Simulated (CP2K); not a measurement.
# Core excitations of benzothiophene

Aim: the absorption lines of gas-phase benzothiophene (S L₂,₃ edge), atom by atom, and how they depend on functional, basis and the core-level correction.

Main program and level: CP2K 2026.2; linear-response TDDFT with core-valence separation, all-electron GAPW.

**1. The structure**

Bond lengths: C1–C2 1.388 Å, C2–C3 1.397 Å, C3–C4 1.409 Å, C4–S5 1.724 Å, S5–C6 1.705 Å, C6–C7 1.375 Å, C4–C8 1.398 Å, C7–C8 1.435 Å, C1–C9 1.398 Å, C8–C9 1.416 Å, C1–H10 1.087 Å, C2–H11 1.088 Å, C3–H12 1.086 Å, C6–H13 1.081 Å. Angles: C1–C2–C3 120.6°, C1–C2–H11 119.9°, C3–C2–H11 119.6°, C2–C1–C9 120.3°, C2–C1–H10 120.0°, C9–C1–H10 119.7°, C2–C3–C4 119.0°, C2–C3–H12 120.5°, C4–C3–H12 120.6°, C3–C4–S5 127.1°, C3–C4–C8 121.5°, S5–C4–C8 111.4°, C4–S5–C6 92.5°, S5–C6–C7 112.0°.

**2. Relaxing the start structure**

The start structure is a rough guess, built from the bonding pattern.

run.inp

```
&GLOBAL
  PROJECT mol
  RUN_TYPE GEO_OPT
  PRINT_LEVEL LOW
  PREFERRED_DIAG_LIBRARY SCALAPACK
&END GLOBAL
&MOTION
  &GEO_OPT
    OPTIMIZER BFGS
    MAX_ITER 60
    MAX_FORCE 6.0E-4
    MAX_DR 6.0E-3
    RMS_DR 3.0E-3
  &END GEO_OPT
&END MOTION
&FORCE_EVAL
  &DFT
    BASIS_SET_FILE_NAME BASIS_MOLOPT_UZH
    POTENTIAL_FILE_NAME POTENTIAL_UZH
    CHARGE 0
    &MGRID
      CUTOFF 320
      REL_CUTOFF 40
    &END MGRID
    &SCF
      EPS_SCF 1.0E-6
      MAX_SCF 60
    &END SCF
    &XC
      &XC_FUNCTIONAL PBE
      &END XC_FUNCTIONAL
    &END XC
  &END DFT
  &SUBSYS
    &CELL
      ABC 14 14 14
      PERIODIC XYZ
    &END CELL
    &TOPOLOGY
      &CENTER_COORDINATES
      &END CENTER_COORDINATES
    &END TOPOLOGY
    &COORD
      C    -1.837900   -0.908000   -0.333500
      C    -2.130900    0.445600   -0.241900
      C    -1.116100    1.378300   -0.016100
      C     0.210500    0.923700    0.117400
      S     1.614800    1.883500    0.397900
      C     2.637400    0.519300    0.402800
      C     1.940000   -0.647800    0.196800
      C     0.530500   -0.434000    0.029000
      C    -0.519700   -1.355300   -0.200400
      H    -2.635300   -1.625900   -0.509500
      H    -3.158600    0.785700   -0.346500
      H    -1.347500    2.437200    0.055300
      H     3.701200    0.636500    0.556400
      H     2.414000   -1.621000    0.166200
      H    -0.302500   -2.417900   -0.274000
    &END COORD
    &KIND C
      BASIS_SET TZV2P-MOLOPT-PBE-GTH-q4
      POTENTIAL GTH-PBE-q4
    &END KIND
    &KIND S
      BASIS_SET TZV2P-MOLOPT-PBE-GTH-q6
      POTENTIAL GTH-PBE-q6
    &END KIND
    &KIND H
      BASIS_SET TZV2P-MOLOPT-PBE-GTH-q1
      POTENTIAL GTH-PBE-q1
    &END KIND
  &END SUBSYS
&END FORCE_EVAL
```

The run is started by

```sh
$ OMP_NUM_THREADS=2 cp2k.psmp -i run.inp -o run.out
```

Numbers of over 12 decimals in the logs are rounded to 6 here.

Log:

```text
 [... set-up and first SCF ...]
    17 DIIS/Diag.  0.65E-06    1.4     0.00000090       -59.2662652735 -1.27E-12
  *** SCF run converged in    17 steps ***
  Electronic density on regular grids:        -44.0000000000        0.0000000000
  Core density on regular grids:               43.9999999963       -0.0000000037
  Total charge density on r-space grids:       -0.0000000037
  Total charge density g-space grids:          -0.0000000037
  Overlap energy of the core charge distribution:               3.84841e-06
[...]
Total charge density on r-space grids:       -0.0000000037
  Total charge density g-space grids:          -0.0000000037
  Overlap energy of the core charge distribution:               3.61632e-06
  Self energy of the core charge distribution:               -139.264488
  Core Hamiltonian energy:                                     41.624811
  Hartree energy:                                              56.656494
  Exchange-correlation energy:                                -18.285024
  Total energy:                                               -59.268204
 ENERGY| Total FORCE_EVAL ( QS ) energy [hartree]            -59.268204
```

It took 2.5 min on 2 threads of Arm Neoverse V1, shared host; peak memory 1.6 GiB.

The optimisation converged. Bond lengths (Å): C1–C2 1.410, C1–C9 1.390, C2–C3 1.392, C3–C4 1.402, C4–S5 1.741, C4–C8 1.424, S5–C6 1.735, C6–C7 1.367, C7–C8 1.436, C8–C9 1.411, C–H 1.086 to 1.090.

**3. S L₂,₃ edge, PBEh(45%), aug-cc-pVDZ**

One atom of each bonding pattern is excited: S5 (bonded to 2 C).

run.inp

```
&GLOBAL
  PROJECT mol
  RUN_TYPE ENERGY
  PRINT_LEVEL LOW
  PREFERRED_DIAG_LIBRARY SCALAPACK
&END GLOBAL
&FORCE_EVAL
  &DFT
    BASIS_SET_FILE_NAME EMSL_BASIS_SETS
    POTENTIAL_FILE_NAME POTENTIAL
    AUTO_BASIS RI_XAS MEDIUM
    CHARGE 0
    &MGRID
      CUTOFF 300
      REL_CUTOFF 50
      NGRIDS 5
    &END MGRID
    &QS
      METHOD GAPW
    &END QS
    &POISSON
      PERIODIC NONE
      PSOLVER WAVELET
    &END POISSON
    &SCF
      SCF_GUESS ATOMIC
      EPS_SCF 1.0E-07
      MAX_SCF 60
    &END SCF
    &RELATIVISTIC
      METHOD ZORA
      ZORA_TYPE MP
      TRANSFORMATION ATOM
    &END RELATIVISTIC
    &XC
      &XC_FUNCTIONAL
        &HYB_GGA_XC_PBEH
          _BETA 0.45
        &END HYB_GGA_XC_PBEH
      &END XC_FUNCTIONAL
      &HF
        FRACTION 0.45
        &MEMORY
          MAX_MEMORY 6000
        &END MEMORY
      &END HF
    &END XC
    &XAS_TDP
      &DONOR_STATES
        DEFINE_EXCITED BY_INDEX
        ATOM_LIST 5
        STATE_TYPES 2p
        N_SEARCH 13
        LOCALIZE
      &END DONOR_STATES
      TAMM_DANCOFF T
      N_EXCITED 16
      EXCITATIONS RCS_SINGLET
      EXCITATIONS RCS_TRIPLET
      SOC
      GRID S 150 200
      &KERNEL
        RI_REGION 3
        &XC_FUNCTIONAL
          &HYB_GGA_XC_PBEH
            _BETA 0.45
          &END HYB_GGA_XC_PBEH
        &END XC_FUNCTIONAL
        &EXACT_EXCHANGE
          FRACTION 0.45
        &END EXACT_EXCHANGE
      &END KERNEL
    &END XAS_TDP
    &LOCALIZE
    &END LOCALIZE
  &END DFT
  &SUBSYS
    &CELL
      ABC 15 15 15
      PERIODIC NONE
    &END CELL
    &TOPOLOGY
      &CENTER_COORDINATES
      &END CENTER_COORDINATES
    &END TOPOLOGY
    &COORD
      C    -1.819120   -0.917731   -0.330840
      C    -2.125432    0.455208   -0.239762
      C    -1.125405    1.397653   -0.014881
      C     0.195340    0.946559    0.116785
      S     1.616043    1.911447    0.399864
      C     2.628833    0.503324    0.398904
      C     1.934984   -0.656516    0.194572
      C     0.525989   -0.435818    0.028209
      C    -0.509944   -1.365818   -0.200167
      H    -2.620762   -1.634392   -0.507722
      H    -3.158365    0.785787   -0.345926
      H    -1.364914    2.458229    0.055468
      H     3.697598    0.619055    0.553850
      H     2.404229   -1.637820    0.163426
      H    -0.279075   -2.429168   -0.271779
    &END COORD
    &KIND C
      BASIS_SET aug-cc-pVDZ
      POTENTIAL ALL
    &END KIND
    &KIND S
      BASIS_SET aug-cc-pVDZ
      POTENTIAL ALL
    &END KIND
    &KIND H
      BASIS_SET aug-cc-pVDZ
      POTENTIAL ALL
    &END KIND
  &END SUBSYS
&END FORCE_EVAL
```

Log:

```text
[banner, memory and clock lines left out]
 [... set-up lines ...]
 [... banner ...]
 TOTAL NUMBERS AND MAXIMUM NUMBERS
  Total number of            - Atomic kinds:                                   3
                             - Atoms:                                         15
                             - Shell sets:                                   102
                             - Shells:                                       113
                             - Primitive Cartesian functions:                202
                             - Cartesian basis functions:                    283
                             - Spherical basis functions:                    265
  Maximum angular momentum of the orbital basis functions:                     2
 SCF PARAMETERS         Density guess:                                    ATOMIC
                        max_scf:                                              60
                        max_scf_history:                                       0
                        max_diis:                                              4
                        eps_scf:                                        1.00E-07
                        eps_scf_history:                                0.00E+00
                        eps_diis:                                       1.00E-01
                        eps_eigval:                                     1.00E-05
                        level_shift [a.u.]:                             0.000000
                        Mixing method:                           DIRECT_P_MIXING
                        No outer SCF
 Extrapolation method: initial_guess
 Number of electrons:                                                         70
 Number of occupied orbitals:                                                 35
 Number of molecular orbitals:                                                35
 Number of orbital functions:                                                265
 Number of independent orbital functions:                                    265
 SCF WAVEFUNCTION OPTIMIZATION
  Step     Update method      Time    Convergence         Total energy    Change
     1 P_Mix/Diag. 0.40E+00   46.4     8.62547705      -711.0212514544 -7.11E+02
     2 P_Mix/Diag. 0.40E+00    6.2     5.88147612      -709.4585541323  1.56E+00
     3 P_Mix/Diag. 0.40E+00    6.2     3.84977275      -708.7305899784  7.28E-01
     4 P_Mix/Diag. 0.40E+00    6.2     2.43208818      -708.3723246275  3.58E-01
     5 P_Mix/Diag. 0.40E+00    6.2     1.50985112      -708.1864652812  1.86E-01
     6 P_Mix/Diag. 0.40E+00    6.2     0.92485166      -708.0857386136  1.01E-01
     7 P_Mix/Diag. 0.40E+00    6.2     0.56023256      -708.0293159159  5.64E-02
     8 P_Mix/Diag. 0.40E+00    6.2     0.33583278      -707.9969625585  3.24E-02
     9 P_Mix/Diag. 0.40E+00    6.2     0.19918151      -707.9781148953  1.88E-02
    10 P_Mix/Diag. 0.40E+00    6.2     0.11677570      -707.9670202010  1.11E-02
    11 P_Mix/Diag. 0.40E+00    6.2     0.06756694      -707.9604451875  6.58E-03
    12 DIIS/Diag.  0.37E-03    6.2     0.05124923      -707.9565317901  3.91E-03
    13 DIIS/Diag.  0.12E-04    6.2     0.00038919      -707.9507132684  5.82E-03
    14 DIIS/Diag.  0.51E-05    6.2     0.00017511      -707.9507132695 -1.12E-09
    15 DIIS/Diag.  0.27E-05    6.2     0.00009278      -707.9507132697 -2.02E-10
    16 DIIS/Diag.  0.77E-06    6.2     0.00002317      -707.9507132697 -2.82E-11
    17 DIIS/Diag.  0.23E-06    6.2     0.00000226      -707.9507132697 -7.05E-12
    18 DIIS/Diag.  0.83E-07    6.2     0.00000064      -707.9507132697 -2.27E-13
    19 DIIS/Diag.  0.61E-07    6.2     0.00000034      -707.9507132697  3.41E-13
    20 DIIS/Diag.  0.51E-07    6.1     0.00000014      -707.9507132697  1.59E-12
    21 DIIS/Diag.  0.14E-07    6.1     0.00000005      -707.9507132697 -1.02E-12
  *** SCF run converged in    21 steps ***
  Electronic density on regular grids:        -48.1724466176       21.8275533824
  Core density on regular grids:               70.0000000000       -0.0000000000
  Hard and soft densities (Lebedev):         -574.5798657568     -552.7523131447
  Total Rho_soft + Rho1_hard - Rho1_soft      -69.9999992298
  Total charge density (r-space):               0.0000007702
  Total Rho_soft + Rho0_soft (g-space):         0.0000008593
  Overlap energy of the core charge distribution:               1.45192e-05
  Self energy of the core charge distribution:               -413.308309
  Core Hamiltonian energy:                                   -285.992375
  Hartree energy:                                             144.367391
  Exchange-correlation energy:                                -12.884174
  Hartree-Fock Exchange energy:                               -30.880038
  GAPW| Exc from hard and soft atomic rho1:                   -27.127255
  GAPW| local Eh = 1 center integrals:                        -82.125969
  Total energy:                                              -707.950713
  !===========================================================================!
  !                              XAS TDP                                      !
  !    Starting TDDFPT driven X-rays absorption spectroscopy calculations     !
  !===========================================================================!
  # Create and initialize the XAS_TDP environment
 LOCALIZE| The spread relative to a set of orbitals is computed
 LOCALIZE| Orbitals to be localized: Those with index between          1 and       13
 LOCALIZE| Spread defined by the Berry phase operator
 LOCALIZE| Optimal unitary transformation generated by Jacobi algorithm
  XAS_TDP| Reference calculation: Restricted Closed-Shell Kohn-Sham
  XAS_TDP| Tamm-Dancoff Approximation (TDA): On
  XAS_TDP| Transition Dipole Representation: VELOCITY
  XAS_TDP| EPS_PGF_XAS: 1.0E-05 (= EPS_PGF_ORB)
  XAS_TDP| EPS_FILTER: 1.0E-10
  XAS_TDP| Radial Grid(s) Info: Kind,  na,  nr
                                   S, 150, 200
  XAS_TDP| RI Region's Radius:  3.00 Ang
  XAS_TDP| XC Kernel Functional(s) used for the kernel:
 [... set-up lines ...]
  XAS_TDP| Exact Exchange Kernel: Yes
  EXACT_EXCHANGE| Scale: 0.450
  EXACT_EXCHANGE| Potential : Coulomb
  EXACT_EXCHANGE| EPS_SCREENING: 1.0E-08
  XAS_TDP| Overlap matrix occupation:  1.00
  # Localizing core orbitals for better identification
    Spread Functional     sum_in -w_i ln(|z_in|^2)    sum_in w_i(1-|z_in|^2)
                          sum_in w_i(1-|z_in|^2)/n
    Initial Spread (Berry) :                 2.4673293384        2.4614949603
                                             0.1893457662
    Localization by iterative Jacobi rotation
    Localization  for spin   1 converged in   9471 iterations
    Spread Functional     sum_in -w_i ln(|z_in|^2)    sum_in w_i(1-|z_in|^2)
                          sum_in w_i(1-|z_in|^2)/n
    Total Spread (Berry) :                   1.5964858296        1.5945467302
                                             0.1226574408
  # Diagonalize localized MOs wrt the KS matrix in the subspace of each excited
    atom for better donor state identification.
  # Assign the relevant subset of the   13  lowest energy MOs to excited atoms
                    Associated    Associated        Distance to   MO spread (Ang^2)
  Spin  MO index    atom index     atom kind    MO center (Ang)   -w_i ln(|z_ij|^2)
     1         1             5             S          6.172E-06           3.570E-03
     1        10             5             S          2.024E-03           7.650E-02
     1        11             5             S          8.318E-05           6.828E-02
     1        12             5             S          1.947E-03           6.822E-02
     1        13             5             S          4.178E-05           6.808E-02
  # Integrating the xc kernel on the atomic grids ...
      Excited atom, natoms in RI_REGION:
                 5                    7
  # Computing the RI 3-center Coulomb integrals ...
  # Computing the RI 3-center Exchange integrals for batch    1(/   1) of 1 atoms of kind: S
  # Start of calculations for donor state of type 2p for atom   5 of kind S
    The following localized MO(s) have been associated with the donor state(s)
    based on the overlap with the components of a minimal STO basis:
                                             Spin   MO index     overlap(sum)
                                                1         11          1.26420
                                                1         12          1.25381
                                                1         13          1.20967
    The next best overlap for spin 1 is 0.02189 for MO with index   10
    Mulliken population analysis retricted to the associated MO(s) yields:
                                                  Spin  MO index     charge
                                                     1        11      1.007
                                                     1        12      1.004
                                                     1        13      1.000
    Calculations done:
    First singlet XAS excitation energy (eV):                164.641616
    First triplet XAS excitation energy (eV):                164.301735
    First SOC XAS excitation energy (eV):                    163.983531
  !===========================================================================!
  !     End of TDDFPT driven X-rays absorption spectroscopy calculations      !
  !===========================================================================!
 ENERGY| Total FORCE_EVAL ( QS ) energy [hartree]           -707.950713
```

It took 3.1 min on 2 threads; peak memory 4 GiB.

265 basis functions. The leading line of an atom is its first one with 35 % of the strongest within 2.5 eV of its lowest line over the strength cut. The first lines with a strength over 0.0003, states within 0.01 eV together:

| atom | energy (eV) | states | strength, one atom |
| --- | --- | --- | --- |
| S5 (bonded to 2 C) | 164.19 | 2 | 0.0019 |
|  | 164.37 | 1 | 0.0009 |
|  | 164.61 | 2 | 0.0003 |
|  | 164.76 | 1 | 0.0009 |
|  | 165.28 | 1 | 0.0016 |
|  | 165.51 | 1 | 0.0018 |
|  | 165.84 | 1 | 0.0012 |

Broadened with Gaussians of full width 0.5 eV, alike atoms added (oscillator strength per eV; rows of zeros left out):

| E (eV) | sum |
| --- | --- |
| 163.75 | 0.001 |
| 164.00 | 0.003 |
| 164.25 | 0.005 |
| 164.50 | 0.004 |
| 164.75 | 0.003 |
| 165.00 | 0.003 |
| 165.25 | 0.005 |
| 165.50 | 0.006 |
| 165.75 | 0.008 |
| 166.00 | 0.011 |
| 166.25 | 0.021 |
| 166.50 | 0.019 |
| 166.75 | 0.007 |
| 167.00 | 0.005 |
| 167.25 | 0.014 |
| 167.50 | 0.019 |
| 167.75 | 0.011 |
| 168.00 | 0.006 |
| 168.25 | 0.005 |
| 168.50 | 0.004 |
| 168.75 | 0.003 |
| 169.00 | 0.003 |
| 169.25 | 0.002 |
| 169.50 | 0.002 |
| 169.75 | 0.001 |
| 170.00 | 0.001 |

**4. GW2X correction, S L₂,₃ edge**

Changed: GW2X switched on. The orbitals of the earlier run with this functional and basis are copied in, so most of the SCF is skipped.

run.inp, as its differences from that of step 3:

```diff
@@ -25,3 +25,3 @@
     &SCF
-      SCF_GUESS ATOMIC
+      SCF_GUESS RESTART
       EPS_SCF 1.0E-07
@@ -72,2 +72,4 @@
       &END KERNEL
+      &GW2X
+      &END GW2X
     &END XAS_TDP
```

Log:

```text
 [... SCF ...]
 Total energy:                                              -707.950713
 [...]
  # Start of calculations for donor state of type 2p for atom   5 of kind S
    The following localized MO(s) have been associated with the donor state(s)
    based on the overlap with the components of a minimal STO basis:
                                             Spin   MO index     overlap(sum)
                                                1         11          1.26420
                                                1         12          1.25381
                                                1         13          1.20967
    The next best overlap for spin 1 is 0.02189 for MO with index   10
    Mulliken population analysis retricted to the associated MO(s) yields:
                                                  Spin  MO index     charge
                                                     1        11      1.007
                                                     1        12      1.004
                                                     1        13      1.000
    - GW2X correction for donor MO with spin  1 and MO index   11:
                             iteration                convergence (eV)
                                     1                        9.188897
                                     2                        1.294864
                                     3                        0.014806
                                     4                       -0.000011
      Final GW2X shift for this donor MO (eV):   2.718921
    - GW2X correction for donor MO with spin  1 and MO index   12:
                             iteration                convergence (eV)
[...]
Final GW2X shift for this donor MO (eV):   2.800077
    - GW2X correction for donor MO with spin  1 and MO index   13:
                             iteration                convergence (eV)
[...]
3                        0.010790
                                     4                        0.000001
      Final GW2X shift for this donor MO (eV):   2.824797
    Calculations done:
    First singlet XAS excitation energy (eV):                167.440945
    First triplet XAS excitation energy (eV):                167.024744
    First SOC XAS excitation energy (eV):                    166.727420
    Ionization potentials for XPS (GW2X + SOC):              171.977408
                                                             170.950332
                                                             170.874306
  !===========================================================================!
  !     End of TDDFPT driven X-rays absorption spectroscopy calculations      !
  !===========================================================================!
 ENERGY| Total FORCE_EVAL ( QS ) energy [hartree]           -705.681553
```

Run time: 78 s. Hardware: 2 threads; peak memory 4.4 GiB; 2.4 min of CPU time.

The closing ENERGY line (-705.682 Ha) differs from the SCF total energy (-707.951 Ha); it is printed after the GW2X step and isn't used here.

The lowest line over the strength cut lies at 167.00 eV, against 164.19 eV (PBEh(45%), aug-cc-pVDZ).

Core ionisation energies at this level: S5 170.87/170.95/171.98 eV; the 2p½ level lies 1.07 eV above the 2p3/2 pair.

[end of part 1 of 2]

[Banner, clock and machine lines of the logs are left out without a mark of their own.]

[Logs are printed without paths, hosts, clocks, repeated set-up lines and the standing remarks that a program may print on its own settings, such as how far it seeks lower states.]

[Hosts, paths, dates, database ids (printed as entryN), source tags and the programs' standing remarks are cut or masked in the printed files.]
